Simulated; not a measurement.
**Vibrations at C_Si in Si (Fd-3m)**

Aim: the vibrational modes that C_Si brings to Si (Fd-3m) at charge 0. Model: a cell of 64 host atoms with 1 Si taken out and 1 C put in, relaxed beforehand.

Method: plane-wave PAW DFT, PBE; finite-displacement force constants among the atoms nearest to a defect, the others at rest; PAW set soft_1.

### Step 1. Starting point

The cell holds 64 atoms: 63 Si and 1 C. Its edges and angles: a = 10.939 Å, b = 10.939 Å, c = 10.939 Å, α = 90.0°, β = 90.0°, γ = 90.0°. It derives from Si (space group Fd-3m). Nearest the centre at fractional (0.500, 0.500, 0.500): C57 at 0.00 Å, Si16 at 2.03 Å, Si61 at 2.03 Å, Si23 at 2.04 Å, Si38 at 2.04 Å, Si27 at 3.77 Å, Si58 at 3.77 Å, Si42 at 3.77 Å.

The cell's shortest repeat is 10.9 Å.

### Step 2. Vibrational modes, charge 0

Displacing only the atoms next to the defect is far cheaper than the whole cell and serves for modes that stay there; each atom costs up to six self-consistent solves.

The 5 atoms nearest to the defect's light atom are displaced in turn, the others stay at rest.

phon.q0/input.yaml

```yaml
crystal:
  lattice:
    - [10.93908597, 0.0, 0.0]
    - [0.0, 10.93908597, 0.0]
    - [0.0, 0.0, 10.93908597]
  atoms:
    - { symbol: Si, position: [0.00012979429, 2.203008e-05, -0.00026036959] }
    - { symbol: Si, position: [-0.00034999075, 0.25021725064, 0.24987967947] }
    - { symbol: Si, position: [0.25024089284, -0.00038135715, 0.24986495369] }
    - { symbol: Si, position: [0.25024312252, 0.25018061014, -0.0006818514] }
    - { symbol: Si, position: [0.1249545681, 0.12492080162, 0.12462500296] }
    - { symbol: Si, position: [0.1254256059, 0.37485390961, 0.37454163557] }
    - { symbol: Si, position: [0.37495227036, 0.12530157988, 0.37454074516] }
    - { symbol: Si, position: [0.37492564661, 0.37486614554, 0.12503175466] }
    - { symbol: Si, position: [0.00010654276, 3.441742e-05, 0.49971854219] }
    - { symbol: Si, position: [0.00048474655, 0.25017928656, 0.74961889548] }
    - { symbol: Si, position: [0.25023526787, 0.00042242211, 0.74954975482] }
    - { symbol: Si, position: [0.25597835343, 0.25586339624, 0.49899552494] }
    - { symbol: Si, position: [0.12789922496, 0.12788103772, 0.6244850663] }
    - { symbol: Si, position: [0.12792186465, 0.37527933325, 0.87190561509] }
    - { symbol: Si, position: [0.37532631899, 0.1278089474, 0.87191900691] }
    - { symbol: Si, position: [0.39269632792, 0.39260689848, 0.60712104752] }
    - { symbol: Si, position: [0.00010040261, 0.49998387323, -0.00025875874] }
    - { symbol: Si, position: [0.00047975065, 0.7499015837, 0.24987489231] }
    - { symbol: Si, position: [0.25596203311, 0.49937257729, 0.2555863718] }
    - { symbol: Si, position: [0.2502841257, 0.74983466905, 0.00010478687] }
    - { symbol: Si, position: [0.12789216196, 0.62480158001, 0.12753578599] }
    - { symbol: Si, position: [0.12791815636, 0.87221007279, 0.37496584751] }
    - { symbol: Si, position: [0.39273917443, 0.60741340336, 0.39238275979] }
    - { symbol: Si, position: [0.37534575346, 0.87221232015, 0.12752787925] }
    - { symbol: Si, position: [0.00012500085, 0.50000534369, 0.49972422249] }
    - { symbol: Si, position: [-0.00034581706, 0.74984806699, 0.74957341188] }
    - { symbol: Si, position: [0.2559217665, 0.50069036433, 0.74386440114] }
    - { symbol: Si, position: [0.25594466053, 0.7441578506, 0.50040860379] }
    - { symbol: Si, position: [0.1253981221, 0.62520019295, 0.62489511259] }
    - { symbol: Si, position: [0.1249715378, 0.87512441781, 0.87485040864] }
    - { symbol: Si, position: [0.37496100825, 0.62514675176, 0.87438041179] }
    - { symbol: Si, position: [0.37492769047, 0.87470441193, 0.62488354265] }
    - { symbol: Si, position: [0.50013274686, 3.852021e-05, -0.00025913839] }
    - { symbol: Si, position: [0.49937562168, 0.2558955893, 0.2555832406] }
    - { symbol: Si, position: [0.74992627724, 0.000465768, 0.24987049352] }
    - { symbol: Si, position: [0.74997314215, 0.25016806358, 0.00013814675] }
    - { symbol: Si, position: [0.62484326214, 0.12790251433, 0.12757031784] }
    - { symbol: Si, position: [0.60749911915, 0.39265656262, 0.39230236777] }
    - { symbol: Si, position: [0.87226315663, 0.12786363044, 0.37498003986] }
    - { symbol: Si, position: [0.87224155379, 0.37529764979, 0.12756513767] }
    - { symbol: Si, position: [0.50012822314, 1.58405e-06, 0.49972389653] }
    - { symbol: Si, position: [0.50079237166, 0.25586720716, 0.74389339125] }
    - { symbol: Si, position: [0.74992128507, -0.00042183944, 0.74956669381] }
    - { symbol: Si, position: [0.74423321945, 0.25591848477, 0.50045442803] }
    - { symbol: Si, position: [0.62526651884, 0.12533517315, 0.62490122222] }
    - { symbol: Si, position: [0.62530224939, 0.37484126257, 0.8744336994] }
    - { symbol: Si, position: [0.87522356351, 0.12484140947, 0.87486451481] }
    - { symbol: Si, position: [0.87481678169, 0.37486874366, 0.62492370237] }
    - { symbol: Si, position: [0.50012044899, 0.50000023266, -0.00027296194] }
    - { symbol: Si, position: [0.50077783187, 0.74414993616, 0.25557115892] }
    - { symbol: Si, position: [0.74424521526, 0.5007595635, 0.25554885012] }
    - { symbol: Si, position: [0.74996648983, 0.74986151919, -0.00072022423] }
    - { symbol: Si, position: [0.62528174711, 0.62521003731, 0.12500536099] }
    - { symbol: Si, position: [0.62526614749, 0.87470006494, 0.37452343686] }
    - { symbol: Si, position: [0.87482360334, 0.62515309873, 0.37452959286] }
    - { symbol: Si, position: [0.87521077721, 0.87517617232, 0.12458561559] }
    - { symbol: C, position: [0.50010584785, 0.50001672515, 0.49974150771] }
    - { symbol: Si, position: [0.49942297976, 0.74415579729, 0.7438613968] }
    - { symbol: Si, position: [0.7442346154, 0.49933739483, 0.74386565495] }
    - { symbol: Si, position: [0.74425817039, 0.74413196517, 0.4989783307] }
    - { symbol: Si, position: [0.6074923851, 0.6074155508, 0.60710461673] }
    - { symbol: Si, position: [0.62483369343, 0.87218101963, 0.87190768089] }
    - { symbol: Si, position: [0.87229296449, 0.62473198166, 0.87191570309] }
    - { symbol: Si, position: [0.87227712105, 0.87220069247, 0.62446121291] }
  host:
    repeats: [2, 2, 2]
    atoms:
      - { symbol: Si, position: [0.0, 0.0, 0.0] }
      - { symbol: Si, position: [0.0, 0.5, 0.5] }
      # ... 6 more atoms of the perfect host
basis:
  ecutwfc: 420
  xc_grid: 2
hamiltonian:
  xc: pbe
  pseudopotentials: { kind: paw, paw: { folder: soft_1 } }
kpoints:
  mp_grid: { grid: [1, 1, 1] }
scf:
  occupations: { method: fermi_dirac, width: 0.01 }
  max_iter: 60
output: {}
checkpoint:
  read: "../q0.relax_smeared.run"
  write: "../phon.q0.run"
  compress: false
  write_wavefunctions: false
  write_every: 100000
phonons:
  supercell: [1, 1, 1]
  displaced_sites: [15, 22, 37, 56, 60]
```

Started as:

```console
$ dft run input.yaml --threads 4 --pin off --max-ram 7536MiB --backend cpu --events-out ev --progress --plain --runs-dir out
```

Numbers of over 12 decimals in the logs are rounded to 6 here.

The log of the run:

```text
[... repeated set-up lines and file paths are left out, and long positions are rounded to six places ...]
Engine: dft, aarch64-unknown-linux-gnu
Pseudopotentials: kind: paw
Pseudopotential: Si, paw, valence charge 4, recommended cutoff 420 eV (normal), soft_1/Si.paw
Pseudopotential: C, paw, valence charge 4, recommended cutoff 420 eV (normal), soft_1/C.paw
Functional definition: PBE
  parameter kappa = 0.804
  parameter beta = 0.066725
  exchange = pbe_x(kappa = kappa, mu = beta*pi^2/3)
  correlation = pbe_c(beta = beta)
Crystal: 64 atoms, lattice volume = 1309.010 Å³
Basis set: ecut = 420 eV, 25677 PW (Γ), exchange–correlation on 150×150×150 points (8 copies of the dense FFT grid, shifted against one another)
Bands: 192, of which v1, the nominal top of the filled ones, is band 128 counted from 1 (127 counted from 0)
Symmetry: 1 space group operations
k-points: 1
Non-local potential: Si, projectors of the file, l = 0: 2, l = 1: 2, l = 2: 1
Non-local potential: C, projectors of the file, l = 0: 2, l = 1: 2, l = 2: 1
PAW form: soft (Blöchl's): semilocal exchange-correlation on the pseudo side does not see the compensation charge
PAW one-centre angular grid: Si, 110 points (default); XC on 64 Gauss nodes
PAW one-centre angular grid: C, 110 points (default); XC on 64 Gauss nodes
Initial density: read from a saved state, or passed on in memory by an earlier SCF of this step, an earlier step, the calling program or the single point that the run made first
Initial wavefunctions: those read from a saved state, or passed on in memory by an earlier step or the calling program
Functional: x = pbe(κ = 0.804, μ = 0.219515), c = pbe(β = 0.066725)
iter 1 solved again at ethr=9.14e-12 eV; its pass at ethr=3.10e-3 eV (dr2=2.34e-8 eV) is discarded
SCF iter   1: F=—  HF=-40298.871812 eV  |F-HF|=—  |Δ(HF+E_count)|=         —  Δρ=1.12e-6  dr2=2.34e-8  ethr=9.14e-12  ⟨swp⟩=1.0  Hψ=534  notcnv=0
preconditioner: auto → Resta (q_TF=auto, 2.079 Å⁻¹)  ε∞=5.4  [insulator: Δε(μ)=0.597 eV  Ē_g=7.803 eV  σ=0.010 eV  W_gap=1.00  n_scr=202 (ndim 8)  ℏωp=16.4 eV  f_vac=0.000  D(μ)=0.00/eV (n_scr^D=0)  ε∞_Penn≈5.4]
SCF iter   2: F=—  HF=-40298.871812 eV  |F-HF|=—  |Δ(HF+E_count)|=   5.73e-9  Δρ=6.21e-7  dr2=7.94e-9  ethr=9.14e-12  ⟨swp⟩=2.0  Hψ=288  notcnv=0
SCF iter   3: F=—  HF=-40298.871812 eV  |F-HF|=—  |Δ(HF+E_count)|=   5.73e-9  Δρ=3.14e-7  dr2=2.23e-9  ethr=3.10e-12  ⟨swp⟩=2.0  Hψ=302  notcnv=0
SCF iter   4: F=—  HF=-40298.871812 eV  |F-HF|=—  |Δ(HF+E_count)|=  8.15e-10  Δρ=7.48e-8  dr2=1.19e-10  ethr=1.00e-12  ⟨swp⟩=2.0  Hψ=320  notcnv=0
SCF iter   5: F=-40298.871812 eV  HF=-40298.871812 eV  |F-HF|=7.28e-12  |Δ(HF+E_count)|=  5.82e-11  Δρ=1.70e-8  dr2=8.91e-12  ethr=1.00e-12  ⟨swp⟩=4.0  Hψ=580  notcnv=0
SCF 1 converged in 5 iterations: F = -40298.871812 eV  dr2 = 8.91e-12
[...]
SCF 2 converged in 8 iterations: F = -40298.871775 eV  dr2 = 7.10e-13
[...]
SCF 3 converged in 8 iterations: F = -40298.871774 eV  dr2 = 4.22e-12
[...]
SCF 4 converged in 8 iterations: F = -40298.871773 eV  dr2 = 7.15e-13
[...]
SCF 5 converged in 8 iterations: F = -40298.871777 eV  dr2 = 4.13e-12
[...]
SCF 6 converged in 8 iterations: F = -40298.871777 eV  dr2 = 9.80e-13
[...]
SCF 7 converged in 8 iterations: F = -40298.871773 eV  dr2 = 4.92e-12
[...]
SCF 8 converged in 8 iterations: F = -40298.871764 eV  dr2 = 7.00e-13
[...]
SCF 9 converged in 8 iterations: F = -40298.871785 eV  dr2 = 4.04e-12
[...]
SCF 10 converged in 8 iterations: F = -40298.871776 eV  dr2 = 9.79e-13
[...]
SCF 11 converged in 8 iterations: F = -40298.871773 eV  dr2 = 4.28e-12
[...]
SCF 12 converged in 8 iterations: F = -40298.871761 eV  dr2 = 7.04e-13
[...]
SCF 13 converged in 8 iterations: F = -40298.871788 eV  dr2 = 3.99e-12
[...]
eigensolver tolerance schedule calibrated: the retry pair's looser diagonalisation under-reported the residual by θ = 0.66 (0.11/decade); [...]
[...]
SCF 14 converged in 8 iterations: F = -40298.871776 eV  dr2 = 8.36e-13
[...]
eigensolver tolerance schedule calibrated: the retry pair's looser diagonalisation under-reported the residual by θ = 0.66 (0.11/decade); [...]
[...]
eigensolver tolerance schedule calibrated: the retry pair's looser diagonalisation under-reported the residual by θ = 0.66 (0.11/decade); [...]
[...]
SCF 27 converged in 8 iterations: F = -40298.871774 eV  dr2 = 5.24e-12
[...]
SCF 28 converged in 8 iterations: F = -40298.871769 eV  dr2 = 7.04e-13
[...]
SCF 29 converged in 8 iterations: F = -40298.871780 eV  dr2 = 4.60e-12
[...]
SCF 30 converged in 8 iterations: F = -40298.871780 eV  dr2 = 7.10e-13
[...]
SCF 31 converged in 8 iterations: F = -40298.871769 eV  dr2 = 3.92e-12
SCF converged after 5 iterations
Free energy (F): -40298.871812 eV
Harris-Foulkes:  -40298.871812 eV  (|F-HF|=7.28e-12)
Internal energy: -40298.871812 eV  (E = F + TS)
E sigma→0 (E₀):  -40298.871812 eV
Fermi energy:    6.281832 eV
--- Per-component energies (eV) ---
  E_band       = 251.159133
  E_kinetic    = 2629.640189
  E_local      = -1772.634272  (includes V_loc(G=0)·N_el)
  E_nonlocal   = 1443.301663
  E_hartree    = 551.526732
  E_xc         = -3584.846607
  E_vxc        = -3042.145450  (∫ρ·V_xc dr)
  E_paw        = -32330.255345  (= ΣΔE_a)
  E_vpaw       = -110.058802  (= ΣTr[D̂ρ^β])
  E_aug_tail   = 0.002335  (compensation charges beyond the density's cutoff)
  E_ewald      = -7235.606507
  E_smearing   = -0.000000  (= −TS)
  E_closure    = -0.000000  (closes the sum)
  Σ components = -40298.871812   (vs F -40298.871812, Δ=0.00e0)
--- Forces (eV/Å), atoms counted from 1 ---
  atom   1  Si    -0.00033353    -0.00147558    -0.00034050
  atom   2  Si    -0.00177791    -0.00290560     0.00089859
  [... 9 atoms left out ...]
  atom  12  Si    -0.00531477    -0.00424153     0.00125960
  [... 3 atoms left out ...]
  atom  16  Si     0.00008916    -0.00082401     0.00077155
  [... 6 atoms left out ...]
  atom  23  Si    -0.00408224     0.00051291    -0.00535737
  [... 3 atoms left out ...]
  atom  27  Si    -0.00069470     0.00305303     0.00174417
  [... 10 atoms left out ...]
  atom  38  Si     0.00020892    -0.00206067     0.00225857
  [... 3 atoms left out ...]
  atom  42  Si    -0.00026409    -0.00383000     0.00431796
  [... 14 atoms left out ...]
  atom  57  C      0.00011074    -0.00013100    -0.00023780
  atom  58  Si    -0.00349757     0.00413273     0.00229691
  atom  59  Si     0.00451281    -0.00143648     0.00412208
  [... 1 atom left out ...]
  atom  61  Si     0.00258384     0.00103632     0.00079307
  [... 3 atoms left out ...]
  max |Σ_I F_I| component: 3.80e-7 eV/Å
--- Band table (eV) ---
  k-point 0: bands = ["-6.6478", "-5.6201", "-4.7313", "-4.7311", [... 184 left out ...] "10.5682", "10.5683", "10.6631", "10.6632"]
--- Phonons: 30 displaced members + reference (amplitude 0.0025 Å, Σ member SCF iterations 237) ---
  symmetry images taken by strict's conditions (phonons.symmetry_images: auto; settled by no image being taken that strict refuses)
  force constants formed among 5 of 64 sites (Si 15, Si 22, Si 37, C 56, Si 60); the other 59 at rest. The modes move the named sites alone.
  the frequencies, the zero-point energy and the sums are of the block with the acoustic sum rule laid on its rows. Row sums over every site: 2.2e-5 eV/Å² at the most
  transpose residual: 1.7e-5 eV/Å²
  largest component of a force at the reference: 5.4e-3 eV/Å on a named site, 7.4e-3 eV/Å on a site at rest
  frequencies among the named sites at Γ of the cell (cm⁻¹): 248.67 248.69 248.70 328.65 328.69 328.74 350.79 350.81 350.86 359.30 359.34 373.82 558.29 558.51 558.73
  unstable modes among the named sites: 0
  frequencies as built, with no sum rule (cm⁻¹): 248.67 248.69 248.70 328.65 328.69 328.74 350.79 350.81 350.86 359.30 359.34 373.82 558.29 558.51 558.73
  zero-point energy: 0.344217 eV/cell   skipped modes (ω ≤ 0): 0
  not written: the harmonic force-constant file, the file of eigenvectors (these modes' are written with the force constants), the density of states and the dispersion, which are of every site
```

Run time: 2.9 min. Hardware: 4 threads of Arm Neoverse V1, shared host; peak memory 1.1 GiB.

Reading the cycles: dr2 is the Hartree energy of the density residual (eV), the measure of convergence; HF is the Harris–Foulkes estimate of the energy, which meets the free energy F at convergence.

Frequencies (cm⁻¹): 249, 249, 249, 329, 329, 329, 351, 351, 351, 359, 359, 374, 558, 559, 559.

The highest modes, neighbours within 0.3 cm⁻¹ together, with the atoms that hold the largest share of the mass-weighted motion:

| mode (cm⁻¹) | modes | mostly on | share |
| --- | --- | --- | --- |
| 559 | 3 | C57 | 0.82 |
| 374 | 1 | 4 Si atoms | 1.00 |
| 359 | 2 | 4 Si atoms | 1.00 |
| 351 | 3 | 4 Si atoms | 1.00 |
| 329 | 3 | 4 Si atoms | 1.00 |

Displacements in the mode at 559 cm⁻¹ (one member of the set), the longest set to 1:

| atom | x | y | z |
| --- | --- | --- | --- |
| C57 | 0.70 | -0.25 | 0.67 |
| Si23 | -0.13 | 0.08 | -0.13 |
| Si61 | -0.11 | -0.01 | -0.11 |
| Si38 | -0.09 | 0.04 | -0.06 |
| Si16 | -0.07 | 0.03 | -0.08 |

The same force constants with one atom's mass changed (harmonic; one of equivalent atoms and modes; a selection: the three modes with most weight on each atom were tried, and rows pass where the shift fits the atom's share).

| atom | mass (u) | new mass (u) | mode (cm⁻¹) | with the new mass (cm⁻¹) | old over new |
| --- | --- | --- | --- | --- | --- |
| C57 | 12.011 | 13.003 | 559 | 541 | 1.033 |
| C57 | 12.011 | 14.003 | 559 | 525 | 1.064 |
| Si23 | 28.085 | 29.974 | 329 | 324 | 1.015 |
| Si23 | 28.085 | 29.974 | 249 | 245 | 1.016 |

### Step 3. Results

```json
{
 "atoms displaced": "5",
 "highest modes": "559 (3 modes), 374, 359 (2 modes), 351 (3 modes) cm⁻¹",
 "highest mode lies on": "C57, share 0.82"
}
```

In words: The highest mode among the displaced atoms lies at 559 cm⁻¹, with a share of 0.82 on C57. More than 3 % above the host's highest zone-centre mode (503 cm⁻¹, from a linear-response run of the host's unit cell, which may be at another functional or a lower cutoff, so it is good to some per cent) lie 559 cm⁻¹ (3 modes, C57). A mode above the host's spectrum can't spread into the crystal, and holding atoms can only lower the highest mode, so that one is local unless the host has higher modes off the zone centre. In the relaxed cell the nearest neighbours of C57 are Si23 at 2.03 Å, Si61 at 2.03 Å and Si38 at 2.03 Å. Limits: harmonic modes at zero temperature, the far atoms held, one cell of 64 atoms sampled at the zone centre, and PBE's own bond lengths, which move frequencies by a few per cent.

[Logs are printed without paths, hosts, clocks, repeated set-up lines and the standing remarks that a program may print on its own settings, such as how far it seeks lower states.]

[Hosts, paths, dates, database ids (printed as entryN), source tags and the programs' standing remarks are cut or masked in the printed files.]

[For some hosts the program warned that the k-mesh of the response run may be too coarse for force constants and the static dielectric constant; such warnings are not shown here.]
